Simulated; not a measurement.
Records of electronic-structure calculations.

### (PbSe)1(SnTe)3 [001] superlattice, started as rocksalt type: from the cell to its phonons

The structure is tetragonal, space group P4/mmm (No. 123). The conventional cell has a = 4.501 Å, b = 4.501 Å, c = 12.735 Å, α = 90.00°, β = 90.00°, γ = 90.00°. Pb has 4 Se at 3.18 Å and 2 Te at 3.21 Å nearest. Nearest to Se lie 2 Sn at 3.09 Å and 4 Pb at 3.18 Å. Nearest to Sn lie 1 Se at 3.09 Å and 5 Te at 3.19 to 3.28 Å. Sn has 6 Te at 3.15 to 3.18 Å nearest. Nearest to Te lie 5 Sn at 3.15 to 3.19 Å and 1 Pb at 3.21 Å. Te has 6 Sn at 3.18 to 3.28 Å nearest. Farther neighbours and most contacts between anions are not listed.

| Item | Value |
| --- | --- |
| method | DFT PBE, scalar-relativistic, plane waves, PAW |
| program | unnamed code |
| settings of one run | cutoff 420 eV, 8×8×4 k-mesh, Gaussian occupations, smearing width 0.01 eV |
| cost | 3 runs, 4.4 min in all on 8 threads of Arm Neoverse V2, shared host (the runs of this entry) |
| notes | The structure was built from a prototype and need not be the compound’s stable phase. Spin-orbit coupling is left out, which can matter for the heavy elements here. The starting cell was built on a prototype and not taken from a measurement, so the phase need not exist. These are harmonic frequencies at zero temperature: anharmonic shifts, linewidths and thermal expansion are left out. |
| space group after relaxation (within 0.01 Å) | P4/mmm |
| volume per atom | 32.2 Å³ |
| gap on the k-mesh | 0.152 eV |
| highest optical mode at the zone centre (no LO-TO term) | 105 cm⁻¹ |
| lowest optical zone-centre mode | -56.5 cm⁻¹ |
| imaginary modes at Γ (the only wavevector solved) | yes |

A zone-centre mode is imaginary (56.5i cm⁻¹), so this structure is not a minimum of the energy. Without the field, the optical modes at Γ span -57 to 105 cm⁻¹ (negative means imaginary).

[Hosts, paths, dates, database ids (printed as entryN), source tags and the programs' standing remarks are cut or masked in the printed files.]
